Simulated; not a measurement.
# Current across vacuum gaps: Al(100) / 3.5 Å vacuum / Al(100) and others

The current across several gaps between the same faces, first Al(100) / 3.5 Å vacuum / Al(100).

Program: an electronic-structure code. Level of theory: plane-wave DFT, PBEsol, PAW files; density and current solved under bias between two reservoirs (Landauer), atoms on ideal sites. Results are calculated unless marked as measured.

**1. Set-up**

The cell holds 24 atoms: 24 Al. Cell: a = 2.862 Å, b = 2.862 Å, c = 62.028 Å, α = 90.0°, β = 90.0°, γ = 90.0°. It derives from Al. Regions: left lead, 12 atoms (12 Al); right lead, 12 atoms (12 Al). Vacuum lies along c.

**2. The sweep at 3.5 Å**

The density is solved on a 7×7 mesh with one point along the slab's normal, since vacuum closes the cell; the transmission takes a finer 14×14 mesh, because tunnelling weighs small parts of the zone. The current is taken at 300 K, and the energy step of 0.036 eV resolves that Fermi function; the density is filled with the wider smearing of 0.1 eV, which the coarser mesh needs. The outer part of each lead acts as a reservoir.

File input.yaml:

```yaml
crystal:
  lattice:
    - [2.862347037, 0.0, 0.0]
    - [0.0, 2.862347037, 0.0]
    - [0.0, 0.0, 62.02767]
  atoms:
    - { symbol: Al, position: [0.0, 0.0, 0.1128528607] }
    - { symbol: Al, position: [0.5, 0.5, 0.1454832174] }
    - { symbol: Al, position: [0.0, 0.0, 0.1781135742] }
    - { symbol: Al, position: [0.5, 0.5, 0.2107439309] }
    - { symbol: Al, position: [0.0, 0.0, 0.2433742876] }
    - { symbol: Al, position: [0.5, 0.5, 0.2760046444] }
    - { symbol: Al, position: [0.0, 0.0, 0.3086350011] }
    - { symbol: Al, position: [0.5, 0.5, 0.3412653579] }
    - { symbol: Al, position: [0.0, 0.0, 0.3738957146] }
    - { symbol: Al, position: [0.5, 0.5, 0.4065260713] }
    - { symbol: Al, position: [0.0, 0.0, 0.4391564281] }
    - { symbol: Al, position: [0.5, 0.5, 0.4717867848] }
    - { symbol: Al, position: [0.5, 0.5, 0.5282132152] }
    - { symbol: Al, position: [0.0, 0.0, 0.5608435719] }
    - { symbol: Al, position: [0.5, 0.5, 0.5934739287] }
    - { symbol: Al, position: [0.0, 0.0, 0.6261042854] }
    - { symbol: Al, position: [0.5, 0.5, 0.6587346421] }
    - { symbol: Al, position: [0.0, 0.0, 0.6913649989] }
    - { symbol: Al, position: [0.5, 0.5, 0.7239953556] }
    - { symbol: Al, position: [0.0, 0.0, 0.7566257124] }
    - { symbol: Al, position: [0.5, 0.5, 0.7892560691] }
    - { symbol: Al, position: [0.0, 0.0, 0.8218864258] }
    - { symbol: Al, position: [0.5, 0.5, 0.8545167826] }
    - { symbol: Al, position: [0.0, 0.0, 0.8871471393] }
kpoints:
  mp_grid: { grid: [7, 7, 1] }
hamiltonian:
  xc: pbesol
scf:
  occupations: { method: fermi_dirac, width: 0.1 }
  max_iter: 80
output:
  current_voltage:
    leads: [[5, 7], [17, 19]]
    bias: [0.25, 0.5, 1.0]
    kmesh: [14, 14]
    de: 0.036
    electrode_ends: [11, 12]
  write_potential: true
  write_density: true
  volumetric_format: npy
  elf: true
```

Launch:

```bash
dft run input.yaml --threads 8 --pin off --max-ram 14336MiB --backend cpu --events-out ev --progress --plain --runs-dir out
```

Numbers of over 12 decimals in the logs are rounded to 6 here.

What it wrote:

```text
Engine: dft, aarch64-unknown-linux-gnu
Pseudopotentials: kind: paw
Pseudopotential: Al, paw, valence charge 3, recommended cutoff 420 eV (normal), Al.paw
Functional definition: PBEsol
  exchange = pbesol_x
  correlation = pbesol_c
Crystal: 24 atoms, lattice volume = 508.195 Å³
Basis set: ecut = 420 eV, 9939 PW (Γ)
Bands: 60, of which v1, the nominal top of the filled ones, is band 36 counted from 1 (35 counted from 0)
Symmetry: 16 space group operations
Space group: P4/mmm (ITA 123), of the structure as read, at distance tolerance 8.0e-5 Å
k-points: 10 of 49
Non-local potential: Al, projectors of the file, l = 0: 2, l = 1: 2, l = 2: 1
PAW form: soft (Blöchl's): semilocal exchange-correlation on the pseudo side does not see the compensation charge
PAW frozen core: Al, regenerated for the run's functional, and the local potential with it (the file was generated under x = pbe(κ = 0.804, μ = 0.219515), c = pbe(β = 0.066725))
PAW one-centre angular grid: Al, 110 points (default); XC on 64 Gauss nodes
Initial density: superposition of atomic densities (neutral atoms: chi_scale 0, normalization atom), corrected by the library's trained network
Initial wavefunctions: pseudopotential atomic-orbital guess
Functional: x = pbesol(κ = 0.804, μ = 0.123457), c = pbesol(β = 0.046)
SCF iter   1: F=—  HF=-12587.711371 eV  |F-HF|=—  |Δ(HF+E_count)|=         —  Δρ=2.08e-3  dr2=1.61e0  ethr=1.77e-3  ⟨swp⟩=14.0  Hψ=4334  notcnv=0  defer=16
preconditioner: auto → LDOS  [metal: Δε(μ)=0.014 eV  Ē_g=6.808 eV  σ=0.100 eV  W_gap=0.04  n_scr=38 (ndim 8)  ℏωp=14.0 eV  f_vac=0.156  D(μ)=9.52/eV (n_scr^D=36)  β→1.0]
SCF iter   2: F=—  HF=-12587.677784 eV  |F-HF|=—  |Δ(HF+E_count)|=   3.36e-2  Δρ=6.57e-4  dr2=5.07e-3  ethr=1.77e-3  ⟨swp⟩=1.4  Hψ=698  notcnv=0  defer=26
SCF iter   3: F=—  HF=-12587.679298 eV  |F-HF|=—  |Δ(HF+E_count)|=   1.51e-3  Δρ=1.74e-4  dr2=7.31e-4  ethr=7.04e-6  ⟨swp⟩=2.9  Hψ=1149  notcnv=0  defer=36
SCF iter   4: F=—  HF=-12587.679206 eV  |F-HF|=—  |Δ(HF+E_count)|=   9.12e-5  Δρ=5.15e-5  dr2=7.54e-5  ethr=1.02e-6  ⟨swp⟩=2.5  Hψ=857  notcnv=0  defer=36
SCF iter   5: F=—  HF=-12587.679224 eV  |F-HF|=—  |Δ(HF+E_count)|=   1.72e-5  Δρ=1.25e-5  dr2=2.37e-6  ethr=1.05e-7  ⟨swp⟩=2.2  Hψ=910  notcnv=0  defer=36
SCF iter   6: F=—  HF=-12587.679224 eV  |F-HF|=—  |Δ(HF+E_count)|=   3.56e-8  Δρ=2.86e-6  dr2=1.25e-7  ethr=1.39e-10  ⟨swp⟩=35.7  Hψ=3898  notcnv=0
SCF iter   7: F=-12587.679224 eV  HF=-12587.679224 eV  |F-HF|=1.65e-9  |Δ(HF+E_count)|=   3.73e-8  Δρ=7.74e-7  dr2=8.67e-9  ethr=1.39e-10  ⟨swp⟩=12.8  Hψ=1258  notcnv=0
the search or the solves at the SCF's close seem to have found levels that the self-consistency loop had missed (the run counts 1). By its estimate they hold under 1e-12 electrons; where the run keeps them, the occupations were computed again with them
SCF 1 converged in 7 iterations: F = -12587.679224 eV  dr2 = 8.67e-9
  greatest PAW one-centre occupation: 0.478 electrons in one spin orbital (limit 2), on the Al atom at site 23 (counted from 0), in its partial waves of l = 0
bias +0 V, iteration  1: dr2 5.98e-3 eV, mean Fermi level 5.2378 eV
bias +0 V, iteration  2: dr2 1.09e-4 eV, mean Fermi level 5.2344 eV
bias +0 V, iteration  3: dr2 2.16e-5 eV, mean Fermi level 5.2335 eV
bias +0 V, iteration  4: dr2 1.93e-6 eV, mean Fermi level 5.2333 eV
bias +0 V, iteration  5: dr2 4.80e-8 eV, mean Fermi level 5.2331 eV
bias +0.25 V, iteration  1: dr2 1.56e1 eV, mean Fermi level 5.2286 eV
bias +0.25 V, iteration  2: dr2 5.79e-1 eV, mean Fermi level 5.2322 eV
bias +0.25 V, iteration  3: dr2 1.73e-2 eV, mean Fermi level 5.2343 eV
bias +0.25 V, iteration  4: dr2 1.03e-4 eV, mean Fermi level 5.2341 eV
bias +0.25 V, iteration  5: dr2 7.17e-6 eV, mean Fermi level 5.2341 eV
bias +0.25 V, iteration  6: dr2 8.71e-7 eV, mean Fermi level 5.2341 eV
bias +0.25 V, iteration  7: dr2 1.15e-7 eV, mean Fermi level 5.2341 eV
bias +0.25 V, iteration  8: dr2 7.61e-9 eV, mean Fermi level 5.2341 eV
bias +0.5 V, iteration  1: dr2 3.04e-3 eV, mean Fermi level 5.2363 eV
bias +0.5 V, iteration  2: dr2 1.00e-4 eV, mean Fermi level 5.2366 eV
bias +0.5 V, iteration  3: dr2 7.25e-6 eV, mean Fermi level 5.2367 eV
bias +0.5 V, iteration  4: dr2 4.90e-7 eV, mean Fermi level 5.2367 eV
bias +0.5 V, iteration  5: dr2 4.47e-8 eV, mean Fermi level 5.2367 eV
bias +1 V, iteration  1: dr2 2.43e-2 eV, mean Fermi level 5.2422 eV
bias +1 V, iteration  2: dr2 1.48e-3 eV, mean Fermi level 5.2415 eV
bias +1 V, iteration  3: dr2 8.66e-5 eV, mean Fermi level 5.2414 eV
bias +1 V, iteration  4: dr2 4.09e-6 eV, mean Fermi level 5.2414 eV
bias +1 V, iteration  5: dr2 4.39e-7 eV, mean Fermi level 5.2414 eV
bias +1 V, iteration  6: dr2 6.39e-8 eV, mean Fermi level 5.2414 eV
transmission: 113 of 1044 steps passed
transmission: 213 of 1044 steps passed
[...]
transmission: 1044 of 1044 steps passed
WARN: The output density's exchange-correlation potential varies sharply where the density is thin. Do not read a vacuum level from v_tot or v_xc, or from such a field of the output density. On a cell that repeats whose density bears no net charge and no dipole along the vacuum's axis use v_es (v_loc + v_h of the components); under efield.dipole_correction with no amplitude use v_es + v_field, which holds any externa [...]
SCF converged after 7 iterations
Free energy (F): -12587.679224 eV
Harris-Foulkes:  -12587.679224 eV  (|F-HF|=1.65e-9)
Internal energy: -12587.372542 eV  (E = F + TS)
E sigma→0 (E₀):  -12587.525883 eV
Entropy (-TS):   -0.306682 eV (-12.778 meV/atom)
Fermi energy:    5.240541 eV
--- Per-component energies (eV) ---
  E_band       = 67.933437
  E_kinetic    = 536.117561
  E_local      = -19440.704985  (includes V_loc(G=0)·N_el)
  E_nonlocal   = 249.384575
  E_hartree    = 9750.208416
  E_xc         = -939.040270
  E_vxc        = -691.151970  (∫ρ·V_xc dr)
  E_paw        = -10912.283771  (= ΣΔE_a)
  E_vpaw       = -86.125069  (= ΣTr[D̂ρ^β])
  E_aug_tail   = -0.000061  (compensation charges beyond the density's cutoff)
  E_ewald      = 8168.486656
  E_core_change = 0.459337  (= ΣΔE_core)
  E_smearing   = -0.306682  (= −TS)
  E_closure    = -0.000000  (closes the sum)
  Σ components = -12587.679224   (vs F -12587.679224, Δ=0.00e0)
--- Band table (eV; the first three rows and the last of 10) ---
  k-point 0: bands = [... 32 lower, 8.4787, 8.9707, 9.3170, 9.9892, 10.1695, 10.5206, 10.5210, 10.6983, ... 20 higher]
  k-point 1: bands = [... 32 lower, 7.0542, 7.0810, 7.1898, 7.2694, 7.6372, 7.6581, 7.6654, 8.0891, ... 20 higher]
  k-point 2: bands = [... 32 lower, 4.0120, 4.4636, 4.4856, 4.6125, 5.0448, 5.0797, 5.7165, 5.7848, ... 20 higher]
  k-point 9: bands = [... 32 lower, 4.4174, 4.4506, 4.6643, 4.6971, 5.0340, 5.0973, 5.1459, 5.1677, ... 20 higher]
--- Current–voltage curve ---
  leads      : [5, 7] from 7.00 to 29.26 and [17, 19] from 32.76 to 55.03 Å, reservoirs outside 21.17 and 40.86
  electrodes : end at 29.26 and 32.76 Å
  density    : 108 bands, filled at a thermal energy of 1.000e-1 eV; current at 300 K
  bias (V)   current (A)   every other point   every other energy   edges, levels   drop (V)   electrons moved   misfit (meV)   iterations
        +0      0.0000e0            0.0000e0             0.0000e0        0.0000e0     +0.000            0.00e0           62.7   5
     +0.25     8.5910e-6           9.8885e-6            8.5902e-6       9.8688e-9     +0.173           3.27e-3           67.0   8
      +0.5     1.6472e-5           1.9047e-5            1.6469e-5       2.3178e-9     +0.354           6.37e-3           71.0   5
        +1     3.0315e-5           3.2584e-5            3.0317e-5       1.8979e-8     +0.718           1.20e-2           80.9   6
  At 0 V the conductance is 3.5532e-5 S, 4.3368e14 S/m².
```

Run time: 1.9 min. Hardware: 8 threads of Arm Neoverse V2, shared host; peak memory 3 GiB; 12 min of CPU time.

Numbers from this step:

```
free energy                               : -12587.6792 eV
energy at zero smearing                   : -12587.5259 eV
Fermi energy                              : 5.241 eV
conductance at 0 V                        : 4.34e14 S/m²
conductance at 0 V per cell               : 0.4586 G₀
current at 0.25 V                         : 8.59e-6 A
voltage drop at 0.25 V                    : 0.1734 V
current at 0.5 V                          : 1.65e-5 A
voltage drop at 0.5 V                     : 0.3541 V
current at 1 V                            : 3.03e-5 A
voltage drop at 1 V                       : 0.7180 V
cell area                                 : 8.193 Å²
I/V at the lowest positive bias, per cell : 0.4435 G₀
```

Cell area 8.193 Å². Table of current through one cell, I by bias:

```csv
bias (V),"current through one cell, I (μA)"
0.000,0
0.250,8.59
0.500,16.5
1.000,30.3
```

Curves for up to five of the biases; the window between the two Fermi levels is ±V/2. The transmission per spin, zone mean by energy, zero at the mean Fermi level; read off at these points:

| energy (eV) | 0 V | 0.25 V | 0.5 V | 1 V |
| --- | --- | --- | --- | --- |
| -0.792 | - | - | - | 0.317 |
| -0.720 | - | - | - | 0.340 |
| -0.648 | - | - | - | 0.354 |
| -0.612 | - | - | - | 0.361 |
| -0.540 | - | - | 0.387 | 0.350 |
| -0.468 | - | - | 0.393 | 0.351 |
| -0.396 | - | 0.419 | 0.390 | 0.371 |
| -0.360 | - | 0.419 | 0.387 | 0.370 |
| -0.288 | 0.465 | 0.439 | 0.398 | 0.373 |
| -0.216 | 0.490 | 0.442 | 0.441 | 0.390 |
| -0.144 | 0.451 | 0.461 | 0.442 | 0.402 |
| -0.108 | 0.459 | 0.441 | 0.444 | 0.363 |
| -0.072 | 0.484 | 0.426 | 0.439 | 0.370 |
| -0.036 | 0.481 | 0.433 | 0.445 | 0.391 |
| 0.000 | 0.441 | 0.446 | 0.427 | 0.397 |
| 0.036 | 0.454 | 0.448 | 0.430 | 0.427 |
| 0.108 | 0.468 | 0.453 | 0.398 | 0.425 |
| 0.144 | 0.516 | 0.451 | 0.412 | 0.412 |
| 0.216 | 0.503 | 0.447 | 0.430 | 0.385 |
| 0.288 | 0.435 | 0.449 | 0.447 | 0.395 |
| 0.360 | - | 0.455 | 0.464 | 0.395 |
| 0.396 | - | 0.471 | 0.461 | 0.400 |
| 0.468 | - | - | 0.459 | 0.405 |
| 0.540 | - | - | 0.460 | 0.435 |
| 0.612 | - | - | - | 0.439 |
| 0.648 | - | - | - | 0.445 |
| 0.720 | - | - | - | 0.463 |
| 0.792 | - | - | - | 0.481 |

Table of open channels of the leads at 0 V, zone mean by energy, zero at the Fermi level:

```
energy (eV)  channels left  channels right
     -0.288           1.62            1.62
     -0.252           1.62            1.62
     -0.216           1.56            1.56
     -0.180           1.56            1.56
     -0.144           1.58            1.58
     -0.108           1.60            1.60
     -0.072           1.66            1.66
     -0.036           1.64            1.64
      0.000           1.70            1.70
      0.036           1.62            1.62
      0.072           1.62            1.62
      0.108           1.62            1.62
      0.144           1.70            1.70
      0.180           1.67            1.67
      0.216           1.67            1.67
      0.252           1.63            1.63
      0.288           1.59            1.59
```

The Hartree potential energy less that at 0 V, planar mean by z:

| z (Å) | 0.25 V (eV) | 0.5 V (eV) | 1 V (eV) |
| --- | --- | --- | --- |
| 0 | -0.00664 | -0.0166 | -0.0281 |
| 2 | 0.0427 | 0.0818 | 0.169 |
| 4 | 0.0921 | 0.180 | 0.366 |
| 6 | 0.126 | 0.250 | 0.503 |
| 8 | 0.128 | 0.257 | 0.514 |
| 10 | 0.121 | 0.243 | 0.485 |
| 12 | 0.119 | 0.238 | 0.481 |
| 14 | 0.111 | 0.223 | 0.455 |
| 16 | 0.103 | 0.208 | 0.426 |
| 18 | 0.0980 | 0.198 | 0.399 |
| 20 | 0.0919 | 0.188 | 0.376 |
| 22 | 0.0854 | 0.176 | 0.350 |
| 24 | 0.0921 | 0.189 | 0.379 |
| 26 | 0.0770 | 0.156 | 0.301 |
| 28 | 0.0800 | 0.158 | 0.303 |
| 30 | 0.0589 | 0.114 | 0.216 |
| 32 | -0.0621 | -0.126 | -0.250 |
| 34 | -0.0813 | -0.165 | -0.334 |
| 36 | -0.0728 | -0.147 | -0.299 |
| 38 | -0.0856 | -0.173 | -0.351 |
| 40 | -0.0785 | -0.160 | -0.330 |
| 42 | -0.0840 | -0.170 | -0.346 |
| 44 | -0.0940 | -0.189 | -0.383 |
| 46 | -0.105 | -0.209 | -0.416 |
| 48 | -0.114 | -0.227 | -0.450 |
| 50 | -0.118 | -0.234 | -0.468 |
| 52 | -0.117 | -0.234 | -0.469 |
| 54 | -0.126 | -0.250 | -0.494 |
| 56 | -0.126 | -0.250 | -0.495 |
| 58 | -0.103 | -0.208 | -0.417 |
| 60 | -0.0565 | -0.116 | -0.228 |

Electrostatic potential energy in the ca plane at fractional y = 0.000, with atoms of Al within 0.2 Å of it. With pseudopotentials it is smooth inside the atoms' cores, unlike the true potential.

Values in units of 1e0 eV, 5 rows by 16 columns, each cell a mean:
```
 4.6  6.4 -7.1 -8.9  3.9  6.5 -6.5 -8.9  3.1  6.8 -5.7 -8.8  2.2  9.0  9.4  9.5
 5.5  5.5  0.9 -2.4  5.4  5.5  1.5 -2.9  5.3  5.6  2.2 -3.2  6.5  9.2  9.5  9.5
 5.6  5.0  5.1  4.0  5.7  4.9  5.2  3.9  5.8  4.9  5.5  3.9  7.7  9.3  9.5  9.5
 5.3  5.9 -2.8 -7.1  5.1  5.9 -1.9 -7.7  4.8  6.0 -0.9 -8.2  5.2  9.1  9.5  9.5
 4.2  6.5 -7.0 -6.8  3.4  6.7 -6.8 -6.4  2.3  7.0 -6.3 -5.9  1.1  8.9  9.4  9.5
```
Columns run along c (16.0 Å, from fractional 0.71 to 0.97 of the cell; values clipped at the 3rd and 97th percentile), rows up along a (2.9 Å). Atoms in or near the plane, at fractional coordinates: Al at (0.76, 0.00), Al at (0.82, 0.00), Al at (0.89, 0.00).

Valence density in the ca plane at fractional y = 0.000, with atoms of Al within 0.2 Å of it. It is the smooth field of the valence electrons, not physical close to the nuclei.

Ten even steps from '0' (0.00 e/Å³) to '9' (0.22 e/Å³), each cell a mean:
```
86556885347875567853368765678633564100000000
87667898679976678987799776779877763100000000
88888899999888888999998888888999852100000000
88998889998889988899988889988999742100000000
88888899999888888899998888888999742100000000
87777899899887778998899877789998853100000000
87666896458976668974589766678755664100000000
86556884336865567843358755578533564200000000
```
Columns run along c (16.0 Å, from fractional 0.71 to 0.97 of the cell), rows up along a (2.9 Å). Atoms in or near the plane, at fractional coordinates: Al at (0.76, 0.00), Al at (0.82, 0.00), Al at (0.89, 0.00).

ELF in the ca plane at fractional y = 0.000, with atoms of Al within 0.2 Å of it. It is the smooth field of the valence electrons, not physical close to the nuclei.

Values, 5 rows by 16 columns, each cell a mean:
```
0.42 0.35 0.35 0.20 0.44 0.33 0.37 0.18 0.45 0.33 0.36 0.26 0.75 0.28 0.02 0.00
0.55 0.52 0.61 0.59 0.55 0.52 0.61 0.59 0.55 0.53 0.60 0.73 0.64 0.16 0.01 0.00
0.59 0.59 0.60 0.61 0.59 0.60 0.60 0.62 0.58 0.61 0.61 0.75 0.55 0.12 0.01 0.00
0.51 0.46 0.56 0.48 0.52 0.46 0.56 0.47 0.52 0.46 0.56 0.60 0.69 0.20 0.01 0.00
0.39 0.31 0.28 0.17 0.41 0.29 0.30 0.15 0.41 0.29 0.29 0.26 0.76 0.30 0.02 0.00
```
Columns run along c (16.0 Å, from fractional 0.71 to 0.97 of the cell), rows up along a (2.9 Å). Atoms in or near the plane, at fractional coordinates: Al at (0.76, 0.00), Al at (0.82, 0.00), Al at (0.89, 0.00).

I/V at 0.25 V is 0.4435 G0 per cell.

By hand: at 1 V the transmission averages 0.391 per spin between −V/2 and V/2, so I ≈ G0 T V = 7.748×10⁻⁵ S × 0.391 × 1 V = 3.0e-5 A, against 3.0e-5 A from the program's sum.

**3. Gap of 4.5 Å, plane to plane**

The electrodes are moved to 4.5 Å; the physical settings stay.

The cell differs from the one that the last finished run ended in (c 62.028 → 63.028 Å).

File input.yaml:

```yaml
crystal:
  lattice:
    - [2.862347037, 0.0, 0.0]
    - [0.0, 2.862347037, 0.0]
    - [0.0, 0.0, 63.02767]
  atoms:
    - { symbol: Al, position: [0.0, 0.0, 0.1110623318] }
    - { symbol: Al, position: [0.5, 0.5, 0.1431749738] }
    - { symbol: Al, position: [0.0, 0.0, 0.1752876157] }
    - { symbol: Al, position: [0.5, 0.5, 0.2074002577] }
    - { symbol: Al, position: [0.0, 0.0, 0.2395128997] }
    - { symbol: Al, position: [0.5, 0.5, 0.2716255416] }
    - { symbol: Al, position: [0.0, 0.0, 0.3037381836] }
    - { symbol: Al, position: [0.5, 0.5, 0.3358508255] }
    - { symbol: Al, position: [0.0, 0.0, 0.3679634675] }
    - { symbol: Al, position: [0.5, 0.5, 0.4000761094] }
    - { symbol: Al, position: [0.0, 0.0, 0.4321887514] }
    - { symbol: Al, position: [0.5, 0.5, 0.4643013933] }
    - { symbol: Al, position: [0.5, 0.5, 0.5356986067] }
    - { symbol: Al, position: [0.0, 0.0, 0.5678112486] }
    - { symbol: Al, position: [0.5, 0.5, 0.5999238906] }
    - { symbol: Al, position: [0.0, 0.0, 0.6320365325] }
    - { symbol: Al, position: [0.5, 0.5, 0.6641491745] }
    - { symbol: Al, position: [0.0, 0.0, 0.6962618164] }
    - { symbol: Al, position: [0.5, 0.5, 0.7283744584] }
    - { symbol: Al, position: [0.0, 0.0, 0.7604871003] }
    - { symbol: Al, position: [0.5, 0.5, 0.7925997423] }
    - { symbol: Al, position: [0.0, 0.0, 0.8247123843] }
    - { symbol: Al, position: [0.5, 0.5, 0.8568250262] }
    - { symbol: Al, position: [0.0, 0.0, 0.8889376682] }
kpoints:
  mp_grid: { grid: [7, 7, 1] }
hamiltonian:
  xc: pbesol
scf:
  occupations: { method: fermi_dirac, width: 0.1 }
  max_iter: 80
output:
  current_voltage:
    leads: [[5, 7], [17, 19]]
    bias: [0.25, 0.5, 1.0]
    kmesh: [14, 14]
    de: 0.036
    electrode_ends: [11, 12]
  write_potential: true
  write_density: true
  volumetric_format: npy
```

What it wrote:

```text
[...]
Crystal: 24 atoms, lattice volume = 516.388 Å³
Basis set: ecut = 420 eV, 10119 PW (Γ)
Bands: 60, of which v1, the nominal top of the filled ones, is band 36 counted from 1 (35 counted from 0)
Symmetry: 16 space group operations
[...]
k-points: 10 of 49
[...]
density    : 109 bands, filled at a thermal energy of 1.000e-1 eV; current at 300 K
[...]
+0.25     2.0397e-6           2.3780e-6            2.0352e-6      1.5529e-10     +0.207           3.86e-3           52.4   8
      +0.5     4.1458e-6           5.0874e-6            4.1430e-6      2.5444e-10     +0.425           7.88e-3           54.5   5
        +1     7.4395e-6           9.3372e-6            7.4427e-6      3.5522e-10     +0.902           1.81e-2           63.3   7
  At 0 V the conductance is 9.1652e-6 S, 1.1187e14 S/m².
[key lines of the parts left out:]
SCF converged after 7 iterations
Free energy (F): -12587.423686 eV
Fermi energy:    5.113380 eV
```

Wall time 2 min (8 threads); peak memory 3 GiB.

This step gave:

| Property | Result |
| --- | --- |
| free energy | -12587.4237 eV |
| energy at zero smearing | -12587.2725 eV |
| Fermi energy | 5.113 eV |
| conductance at 0 V | 1.12e14 S/m² |
| conductance at 0 V per cell | 0.1183 G₀ |
| current at 0.25 V | 2.04e-6 A |
| voltage drop at 0.25 V | 0.2066 V |
| current at 0.5 V | 4.15e-6 A |
| voltage drop at 0.5 V | 0.4248 V |
| current at 1 V | 7.44e-6 A |
| voltage drop at 1 V | 0.9020 V |
| I/V at the lowest positive bias, per cell | 0.1053 G₀ |

Cell area 8.193 Å². Table of current through one cell, I by bias:

| bias (V) | current through one cell, I (μA) |
| --- | --- |
| 0.000 | 0 |
| 0.250 | 2.04 |
| 0.500 | 4.15 |
| 1.000 | 7.44 |

I/V at 0.25 V is 0.1053 G0 per cell, against 0.4435 at 3.5 Å.

[end of part 1 of 2]

[Logs are printed without paths, hosts, clocks, repeated set-up lines and the standing remarks that a program may print on its own settings, such as how far it seeks lower states.]

[Hosts, paths, dates, database ids (printed as entryN), source tags and the programs' standing remarks are cut or masked in the printed files.]
